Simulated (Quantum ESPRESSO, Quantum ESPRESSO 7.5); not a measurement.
# 2H-WTe2, 1 layer: cutoff convergence

Aim: how far one choice must go before the vacuum level and the energy of 2H-WTe2, 1 layer stand still, and what it costs.

Main program and level: Quantum ESPRESSO 7.5; plane-wave DFT, PBE, SG15 norm-conserving pseudopotentials.

**1. The starting structure**

The cell holds 3 atoms: 2 Te and 1 W. Cell: a = 3.550 Å, b = 3.550 Å, c = 20.984 Å, α = 90.0°, β = 90.0°, γ = 120.0°. It derives from WTe2. Vacuum lies along c.

**2. Ground state: ecutwfc 90 Ry, ecutrho 360 Ry**

The first run is the reference of the series.

Input file c0.in:

```
&control
  prefix = 'c0'
  outdir = './out'
  pseudo_dir = './pseudo'
  calculation = 'scf'
  tprnfor = .true.
/
&system
  ibrav = 0
  nat = 3
  ntyp = 2
  ecutwfc = 90
  ecutrho = 360
  occupations = 'smearing'
  smearing = 'fd'
  degauss = 0.004
  assume_isolated = 'esm'
  esm_bc = 'bc1'
/
&electrons
  conv_thr = 1e-07
  mixing_beta = 0.4
  electron_maxstep = 120
  mixing_mode = 'local-TF'
/
ATOMIC_SPECIES
  Te  127.6000  Te_ONCV_PBE-1.2.upf
  W   183.8400  W_ONCV_PBE-1.2.upf
CELL_PARAMETERS angstrom
  3.55000000000000 0.00000000000000 0.00000000000000
  -1.77500000000000 3.07439018343476 0.00000000000000
  0.00000000000000 0.00000000000000 20.98363184376602
ATOMIC_POSITIONS crystal
  Te  0.333333333333 0.666666666667 -0.094922363141
  W   0.000000000000 0.000000000000 0.000000000000
  Te  0.333333333333 0.666666666667 0.094922363141
K_POINTS automatic
  12 12 1 0 0 0
```

The run is started by

```sh
> OMP_NUM_THREADS=1 mpirun -n 4 pw.x -nk 4 -in c0.in > c0.out
```

What it wrote:

```text
Program PWSCF v.7.5 starts
[citation notice left out]

     Parallel version (MPI & OpenMP), running on       4 processor cores
     Number of MPI processes:                 4
     Threads/MPI process:                     1

     MPI processes distributed on     1 nodes
[...]
Current dimensions of program PWSCF are:
     Max number of different atomic species (ntypx) = 10
     Max number of k-points (npk) =  40000
     Max angular momentum in pseudopotentials (lmaxx) =  4
     Message from routine setup:
     using ibrav=0 with symmetry is DISCOURAGED, use correct ibrav instead

     K-points division:     npool     =       4
     Subspace diagonalization in iterative solution of the eigenvalue problem:
     a serial algorithm will be used

     G-vector sticks info
     --------------------
     sticks:   dense  smooth     PW     G-vecs:    dense   smooth      PW
     Sum        1123    1123    313               178373   178373   26995

     Using Slab Decomposition

     bravais-lattice index     =            0
     lattice parameter (alat)  =       6.7085  a.u.
     unit-cell volume          =    1545.4843 (a.u.)^3
     number of atoms/cell      =            3
     number of atomic types    =            2
     number of electrons       =        60.00
     number of Kohn-Sham states=           36
     kinetic-energy cutoff     =      90.0000  Ry
     charge density cutoff     =     360.0000  Ry
     scf convergence threshold =      1.0E-07
     mixing beta               =       0.4000
     number of iterations used =            8  local-TF  mixing
     Exchange-correlation= PBE
                           (   1   4   3   4   0   0   0)

     Effective Screening Medium Method
     =================================
     Boundary Conditions: Vacuum-Slab-Vacuum
     total charge in unit cell        =   0.0000
     grid points for fit at edges     =        4

     celldm(1)=   6.708528  celldm(2)=   0.000000  celldm(3)=   0.000000
     celldm(4)=   0.000000  celldm(5)=   0.000000  celldm(6)=   0.000000

     crystal axes: (cart. coord. in units of alat)
               a(1) = (   1.000000   0.000000   0.000000 )
               a(2) = (  -0.500000   0.866025   0.000000 )
               a(3) = (   0.000000   0.000000   5.910882 )

     reciprocal axes: (cart. coord. in units 2 pi/alat)
               b(1) = (  1.000000  0.577350 -0.000000 )
               b(2) = (  0.000000  1.154701  0.000000 )
               b(3) = (  0.000000 -0.000000  0.169179 )

     PseudoPot. # 1 for Te read from file:
     ./pseudo/Te_ONCV_PBE-1.2.upf
     Pseudo is Norm-conserving, Zval = 16.0
     Generated using ONCVPSP code by D. R. Hamann
     Using radial grid of  602 points,  6 beta functions with:
                l(1) =   0
                l(2) =   0
                l(3) =   1
                l(4) =   1
                l(5) =   2
                l(6) =   2

     PseudoPot. # 2 for W  read from file:
     ./pseudo/W_ONCV_PBE-1.2.upf
     Pseudo is Norm-conserving, Zval = 28.0
     Generated using ONCVPSP code by D. R. Hamann
     Using radial grid of  602 points,  8 beta functions with:
                l(1) =   0
                l(2) =   0
                l(3) =   1
                l(4) =   1
                l(5) =   2
                l(6) =   2
                l(7) =   3
                l(8) =   3

     atomic species   valence    mass     pseudopotential
     Te               16.00   127.60000     Te( 1.00)
     W                28.00   183.84000     W ( 1.00)

     12 Sym. Ops. (no inversion) found

   Cartesian axes

     site n.     atom                  positions (alat units)
         1        Te     tau(   1) = (  -0.0000000   0.5773503  -0.5610749  )
         2        W      tau(   2) = (   0.0000000   0.0000000   0.0000000  )
         3        Te     tau(   3) = (  -0.0000000   0.5773503   0.5610749  )

     number of k points=    19  Fermi-Dirac smearing, width (Ry)=  0.0040
                       cart. coord. in units 2pi/alat
        k(    1) = (   0.0000000   0.0000000   0.0000000), wk =   0.0138889
        k(    2) = (   0.0000000   0.0962250   0.0000000), wk =   0.0833333
        k(    3) = (   0.0000000   0.1924501   0.0000000), wk =   0.0833333
        k(    4) = (   0.0000000   0.2886751   0.0000000), wk =   0.0833333
        k(    5) = (   0.0000000   0.3849002   0.0000000), wk =   0.0833333
        k(    6) = (   0.0000000   0.4811252   0.0000000), wk =   0.0833333
        k(    7) = (   0.0000000  -0.5773503   0.0000000), wk =   0.0416667
        k(    8) = (   0.0833333   0.1443376   0.0000000), wk =   0.0833333
        k(    9) = (   0.0833333   0.2405626   0.0000000), wk =   0.1666667
        k(   10) = (   0.0833333   0.3367877   0.0000000), wk =   0.1666667
[...]
k(   19) = (   0.3333333   0.5773503   0.0000000), wk =   0.0277778

     Dense  grid:   178373 G-vectors     FFT dimensions: (  45,  45, 240)

     Estimated max dynamical RAM per process >     294.05 MB

     Estimated total dynamical RAM >       1.02 GB

     Initial potential from superposition of free atoms

     starting charge      59.8553, renormalised to      60.0000

     negative rho (up, down):  3.859E-04 0.000E+00
     Starting wfcs are random

     total cpu time spent up to now is        3.4 secs

     per-process dynamical memory:   176.1 Mb

     Self-consistent Calculation

     iteration #  1     ecut=    90.00 Ry     beta= 0.40
     Davidson diagonalization with overlap
     ethr =  1.00E-02,  avg # of iterations = 48.2

     Threshold (ethr) on eigenvalues was too large:
     Diagonalizing with lowered threshold

     Davidson diagonalization with overlap
     c_bands:  3 eigenvalues not converged
     c_bands:  2 eigenvalues not converged
     c_bands:  2 eigenvalues not converged
     ethr =  5.35E-04,  avg # of iterations = 18.8

     negative rho (up, down):  1.529E-05 0.000E+00

     total cpu time spent up to now is      160.1 secs

     total energy              =    -893.47163796 Ry
     estimated scf accuracy    <       0.08098929 Ry

     iteration #  2     ecut=    90.00 Ry     beta= 0.40
[...]
c_bands:  1 eigenvalues not converged
     c_bands:  5 eigenvalues not converged
     c_bands:  4 eigenvalues not converged
     c_bands:  2 eigenvalues not converged
     c_bands:  2 eigenvalues not converged
[...]
negative rho (up, down):  2.431E-06 0.000E+00

[...]
total energy              =    -893.49740862 Ry
     estimated scf accuracy    <       0.04227517 Ry

[...]
c_bands:  1 eigenvalues not converged
[...]
total energy              =    -893.50943649 Ry
     estimated scf accuracy    <       0.00165965 Ry

     iteration #  6     ecut=    90.00 Ry     beta= 0.40
[...]
c_bands:  2 eigenvalues not converged
     c_bands:  4 eigenvalues not converged
     c_bands:  2 eigenvalues not converged
     c_bands:  1 eigenvalues not converged
[...]
total energy              =    -893.51019569 Ry
     estimated scf accuracy    <       0.00079064 Ry

     iteration #  7     ecut=    90.00 Ry     beta= 0.40
[...]
c_bands:  1 eigenvalues not converged
     c_bands:  2 eigenvalues not converged
     c_bands:  1 eigenvalues not converged
     c_bands:  1 eigenvalues not converged
[...]
total energy              =    -893.51040538 Ry
     estimated scf accuracy    <       0.00024687 Ry

     iteration #  8     ecut=    90.00 Ry     beta= 0.40
[...]
c_bands:  1 eigenvalues not converged
[...]
total energy              =    -893.51048257 Ry
     estimated scf accuracy    <       0.00027080 Ry

     iteration #  9     ecut=    90.00 Ry     beta= 0.40
[...]
total energy              =    -893.51047072 Ry
     estimated scf accuracy    <       0.00007198 Ry

     iteration # 10     ecut=    90.00 Ry     beta= 0.40
[...]
total energy              =    -893.51048929 Ry
     estimated scf accuracy    <       0.00006451 Ry

     iteration # 11     ecut=    90.00 Ry     beta= 0.40
[...]
total energy              =    -893.51029215 Ry
     estimated scf accuracy    <       0.00002157 Ry

     iteration # 12     ecut=    90.00 Ry     beta= 0.40
[...]
c_bands:  1 eigenvalues not converged
     c_bands:  1 eigenvalues not converged
[...]
negative rho (up, down):  4.677E-05 0.000E+00

[...]
total energy              =    -893.51022807 Ry
     estimated scf accuracy    <       0.00002560 Ry

     iteration # 13     ecut=    90.00 Ry     beta= 0.40
[...]
c_bands:  2 eigenvalues not converged
     c_bands:  1 eigenvalues not converged
[...]
negative rho (up, down):  1.224E-06 0.000E+00

[...]
total energy              =    -893.51017514 Ry
     estimated scf accuracy    <       0.00000592 Ry

     iteration # 14     ecut=    90.00 Ry     beta= 0.40
[...]
c_bands:  2 eigenvalues not converged
     c_bands:  2 eigenvalues not converged
     c_bands:  1 eigenvalues not converged
[...]
negative rho (up, down):  2.115E-08 0.000E+00

[...]
total energy              =    -893.51014268 Ry
     estimated scf accuracy    <       0.00000034 Ry

     iteration # 15     ecut=    90.00 Ry     beta= 0.40
[...]
c_bands:  2 eigenvalues not converged
     c_bands:  1 eigenvalues not converged
[...]
negative rho (up, down):  4.779E-08 0.000E+00

[...]
total energy              =    -893.51014129 Ry
     estimated scf accuracy    <       0.00000112 Ry

     iteration # 16     ecut=    90.00 Ry     beta= 0.40
[...]
c_bands:  1 eigenvalues not converged
[...]
total energy              =    -893.51013579 Ry
     estimated scf accuracy    <       0.00000092 Ry

     iteration # 17     ecut=    90.00 Ry     beta= 0.40
[...]
negative rho (up, down):  2.064E-07 0.000E+00

[...]
total energy              =    -893.51013447 Ry
     estimated scf accuracy    <       0.00000011 Ry

     iteration # 18     ecut=    90.00 Ry     beta= 0.40
[...]
End of self-consistent calculation

          k = 0.0000 0.0000 0.0000 ( 22337 PWs)   bands (ev):

   -78.6993 -42.8868 -42.7935 -42.7935 -41.2088 -41.2088 -41.2055 -41.2055
   -41.1584 -41.1584 -41.1546 -41.1537 -41.1537 -41.1518 -32.8158 -32.8158
   -32.8120 -32.8120 -32.8092 -32.7915 -32.7854 -17.1580 -16.4108  -9.9576
    -6.9313  -5.7293  -5.7293  -5.3541  -4.9807  -4.9807  -1.6247  -1.6246
    -1.5626  -1.5624  -0.9684  -0.3892

          k = 0.0000 0.0962 0.0000 ( 22249 PWs)   bands (ev):

   -78.6991 -42.8868 -42.7992 -42.7950 -41.2084 -41.2075 -41.2057 -41.2044
   -41.1586 -41.1581 -41.1550 -41.1536 -41.1532 -41.1511 -32.8158 -32.8157
   -32.8121 -32.8120 -32.8091 -32.7914 -32.7856 -17.0618 -16.3388  -9.8384
    -6.9693  -5.9982  -5.6507  -5.3266  -5.1196  -5.0982  -2.1703  -2.0119
    -1.7368  -1.5526  -0.7080  -0.2621

          k = 0.0000 0.1925 0.0000 ( 22273 PWs)   bands (ev):

   -78.6986 -42.8869 -42.8147 -42.7993 -41.2074 -41.2064 -41.2042 -41.2015
   -41.1589 -41.1572 -41.1567 -41.1532 -41.1510 -41.1493 -32.8158 -32.8155
   -32.8124 -32.8121 -32.8089 -32.7909 -32.7862 -16.7813 -16.1296  -9.4978
    -7.1034  -6.7192  -5.5608  -5.4549  -5.4343  -5.3123  -2.9797  -2.4779
    -2.1283  -1.4087  -0.4082   0.0811

          k = 0.0000 0.2887 0.0000 ( 22272 PWs)   bands (ev):

   -78.6978 -42.8870 -42.8358 -42.8051 -41.2073 -41.2064 -41.1996 -41.1974
   -41.1593 -41.1591 -41.1557 -41.1527 -41.1477 -41.1466 -32.8159 -32.8152
   -32.8129 -32.8122 -32.8086 -32.7903 -32.7870 -16.3444 -15.8071  -9.0067
    -7.7094  -7.4780  -6.2026  -5.8421  -5.4387  -5.1444  -3.3524  -2.5084
    -2.4692  -1.2986  -0.1267   0.6193

          k = 0.0000 0.3849 0.0000 ( 22290 PWs)   bands (ev):

   -78.6971 -42.8871 -42.8568 -42.8109 -41.2084 -41.2056 -41.1950 -41.1933
   -41.1614 -41.1598 -41.1540 -41.1522 -41.1444 -41.1439 -32.8160 -32.8149
   -32.8133 -32.8123 -32.8083 -32.7897 -32.7878 -15.8137 -15.4249  -8.9614
    -8.2742  -8.2221  -6.5186  -6.1754  -5.6064  -4.8919  -3.2493  -2.7105
    -2.1542  -1.2513  -0.2651   0.8252

          k = 0.0000 0.4811 0.0000 ( 22272 PWs)   bands (ev):

   -78.6966 -42.8872 -42.8722 -42.8151 -41.2093 -41.2052 -41.1917 -41.1903
   -41.1630 -41.1601 -41.1527 -41.1518 -41.1419 -41.1419 -32.8160 -32.8147
   -32.8137 -32.8124 -32.8081 -32.7893 -32.7884 -15.3227 -15.0873  -9.7638
    -8.9254  -7.9419  -6.6039  -6.3949  -5.5697  -4.7652  -2.9556  -2.7123
    -1.7914  -1.2434  -1.1259   1.0608

[...]
the Fermi energy is    -4.0621 ev

!    total energy              =    -893.51013454 Ry
     estimated scf accuracy    <       0.00000006 Ry
     smearing contrib. (-TS)   =      -0.00000135 Ry
     internal energy E=F+TS    =    -893.51013319 Ry

     The total energy is F=E-TS. E is the sum of the following terms:
     one-electron contribution =    3476.03229710 Ry
     hartree contribution      =   -1754.53069684 Ry
     xc contribution           =     -79.42881879 Ry
     ewald contribution        =   -2535.58291466 Ry

     convergence has been achieved in  18 iterations

     Forces acting on atoms (cartesian axes, Ry/au):

     atom    1 type  1   force =    -0.00000000    0.00000000    0.07367165
     atom    2 type  2   force =     0.00000000    0.00000000    0.00000000
     atom    3 type  1   force =     0.00000000    0.00000000   -0.07367165

     Total force =     0.104187     Total SCF correction =     0.001489

[...]
=------------------------------------------------------------------------------=
   JOB DONE.
=------------------------------------------------------------------------------=
[...]
```

It took 6.9 min on 4 MPI ranks of Arm Neoverse V1, shared host; peak memory 1.1 GiB.

This step gave:

- free energy: -12156.8247 eV
- Fermi energy: -4.062 eV
- valence top, on the run's zero: -4.487 eV
- conduction bottom, on the run's zero: -3.568 eV
- gap by band count: 0.9191 eV
- vacuum line at the lower end of the cell, over the valence top: 4.487 eV
- vacuum line at the upper end of the cell, over the valence top: 4.487 eV

Electrostatic potential energy of an electron; zero at the highest filled level of the SCF mesh. The potential energy, planar mean by z:

| z (Å) | potential energy, planar mean (eV) |
| --- | --- |
| -10.0 | 4.49 |
| -9.5 | 4.49 |
| -9.0 | 4.49 |
| -8.5 | 4.49 |
| -8.0 | 4.49 |
| -7.5 | 4.49 |
| -7.0 | 4.49 |
| -6.5 | 4.49 |
| -6.0 | 4.49 |
| -5.5 | 4.48 |
| -5.0 | 4.47 |
| -4.5 | 4.43 |
| -4.0 | 4.26 |
| -3.5 | 3.54 |
| -3.0 | 0.675 |
| -2.5 | -8.00 |
| -2.0 | -16.8 |
| -1.5 | -8.64 |
| -1.0 | -2.69 |
| -0.5 | -8.58 |
| 0.0 | -19.5 |
| 0.5 | -8.58 |
| 1.0 | -2.69 |
| 1.5 | -8.64 |
| 2.0 | -16.8 |
| 2.5 | -8.00 |
| 3.0 | 0.675 |
| 3.5 | 3.54 |
| 4.0 | 4.26 |
| 4.5 | 4.43 |
| 5.0 | 4.47 |
| 5.5 | 4.48 |
| 6.0 | 4.49 |
| 6.5 | 4.49 |
| 7.0 | 4.49 |
| 7.5 | 4.49 |
| 8.0 | 4.49 |
| 8.5 | 4.49 |
| 9.0 | 4.49 |
| 9.5 | 4.49 |
| 10.0 | 4.49 |

The program's own clock; routines nest. Time by routine:

| routine | wall time (s) | calls |
| --- | --- | --- |
| PWSCF | 413.1 | 1 |
| electrons | 408.9 | 1 |
| c_bands | 358.9 | 19 |
| cegterg | 335.4 | 106 |
| h_psi | 260.7 | 1425 |
| fftw | 229.5 | 45770 |
| vloc_psi | 227.7 | 1425 |
| mix_rho | 23.97 | 19 |
| sum_band | 22.19 | 19 |
| calbec | 16.61 | 1445 |
| add_vuspsi | 16.26 | 1425 |
| h_psi:calbec | 16.11 | 1425 |
| ffts | 15.83 | 1794 |
| v_of_rho | 3.48 | 19 |

The vacuum levels are read from the outermost 0.7 Å of the cell on either side.

The run needed 18 iterations to bring the estimated error under 1e-07 Ry; the largest force on any atom, held or free, is 1.89 eV/Å, so this geometry is far from relaxed and its levels are not those of the real material.

Inside the slab this potential holds the local part of the pseudopotentials, which can be repulsive at the nuclei; only its value in the vacuum has a meaning of its own.

**3. Self-consistent run: ecutwfc 75 Ry, ecutrho 300 Ry**

c1.in, as its differences from the input of step 2:

```diff
@@ -1,3 +1,3 @@
 &control
-  prefix = 'c0'
+  prefix = 'c1'
   outdir = './out'
@@ -11,4 +11,4 @@
   ntyp = 2
-  ecutwfc = 90
-  ecutrho = 360
+  ecutwfc = 75
+  ecutrho = 300
   occupations = 'smearing'
```

The run is started by

```sh
> OMP_NUM_THREADS=1 mpirun -n 4 pw.x -nk 4 -in c1.in > c1.out
```

What it wrote:

```text
[banner, memory and clock lines left out]
Program PWSCF v.7.5 starts
[...]
Message from routine setup:
[...]
number of electrons       =        60.00
     number of Kohn-Sham states=           36
     kinetic-energy cutoff     =      75.0000  Ry
     charge density cutoff     =     300.0000  Ry
[...]
number of k points=    19  Fermi-Dirac smearing, width (Ry)=  0.0040
[...]
Dense  grid:   135669 G-vectors     FFT dimensions: (  40,  40, 225)
[...]
negative rho (up, down):  4.609E-04 0.000E+00
     Starting wfcs are random
[...]
negative rho (up, down):  2.499E-05 0.000E+00
[...]
estimated scf accuracy    <       0.08876544 Ry
[...]
negative rho (up, down):  1.335E-06 0.000E+00
[...]
estimated scf accuracy    <       0.04168369 Ry
[...]
estimated scf accuracy    <       0.02313809 Ry
[...]
estimated scf accuracy    <       0.00428211 Ry
[...]
estimated scf accuracy    <       0.00119853 Ry
[...]
estimated scf accuracy    <       0.00053776 Ry
[...]
estimated scf accuracy    <       0.00018365 Ry
[...]
estimated scf accuracy    <       0.00017580 Ry
[...]
estimated scf accuracy    <       0.00013267 Ry
[...]
negative rho (up, down):  3.864E-05 0.000E+00
[...]
estimated scf accuracy    <       0.00002530 Ry
[...]
estimated scf accuracy    <       0.00006200 Ry
[...]
estimated scf accuracy    <       0.00001653 Ry
[...]
negative rho (up, down):  1.249E-05 0.000E+00
[...]
estimated scf accuracy    <       0.00005106 Ry
[...]
negative rho (up, down):  1.983E-06 0.000E+00
[...]
estimated scf accuracy    <       0.00000977 Ry
[...]
negative rho (up, down):  1.488E-06 0.000E+00
[...]
estimated scf accuracy    <       0.00000100 Ry
[...]
negative rho (up, down):  4.918E-08 0.000E+00
[...]
estimated scf accuracy    <       0.00000049 Ry
[...]
estimated scf accuracy    <       0.00000019 Ry
[...]
negative rho (up, down):  1.387E-06 0.000E+00
[...]
estimated scf accuracy    <       0.00000024 Ry
[...]
the Fermi energy is    -4.0612 ev
!    total energy              =    -893.51012932 Ry
     estimated scf accuracy    <       0.00000007 Ry
     smearing contrib. (-TS)   =      -0.00000135 Ry
     internal energy E=F+TS    =    -893.51012796 Ry
[...]
one-electron contribution =    3476.03856395 Ry
     hartree contribution      =   -1754.53637986 Ry
     xc contribution           =     -79.42939740 Ry
     ewald contribution        =   -2535.58291466 Ry
     convergence has been achieved in  19 iterations
[...]
Total force =     0.104502     Total SCF correction =     0.001746
[...]
```

Wall time 4.5 min (4 MPI ranks); peak memory 0.84 GiB; 18 min of CPU time.

Numbers from this step:

```
free energy                                                    : -12156.8246 eV
Fermi energy                                                   : -4.061 eV
valence top, on the run's zero                                 : -4.486 eV
conduction bottom, on the run's zero                           : -3.567 eV
gap by band count                                              : 0.9190 eV
vacuum line at the lower end of the cell, over the valence top : 4.486 eV
vacuum line at the upper end of the cell, over the valence top : 4.486 eV
```

The program's own clock; routines nest. Time by routine:

| routine | wall time (s) | calls |
| --- | --- | --- |
| PWSCF | 267.4 | 1 |
| electrons | 264.6 | 1 |
| c_bands | 231.2 | 20 |
| cegterg | 212.9 | 107 |
| h_psi | 158.1 | 1310 |
| vloc_psi | 133.9 | 1310 |
| fftw | 133 | 44120 |
| mix_rho | 16.81 | 20 |
| sum_band | 13.69 | 20 |
| calbec | 12.18 | 1330 |
| add_vuspsi | 11.86 | 1310 |
| h_psi:calbec | 11.8 | 1310 |
| ffts | 10.43 | 1894 |
| v_of_rho | 2.62 | 20 |

Counted from each run's own zero (the valence top), the vacuum level differs from the first run's by -1 meV.

(Continued in part 2 of 2.)

[Logs are printed without paths, hosts, clocks, repeated set-up lines and the standing remarks that a program may print on its own settings, such as how far it seeks lower states.]

[Hosts, paths, dates, database ids (printed as entryN), source tags and the programs' standing remarks are cut or masked in the printed files.]

[Maps of the electrostatic potential energy from the unnamed code leave out the sawtooth potential of an applied field or a dipole correction, so their vacuum need not be flat; planar profiles and work functions include it.]
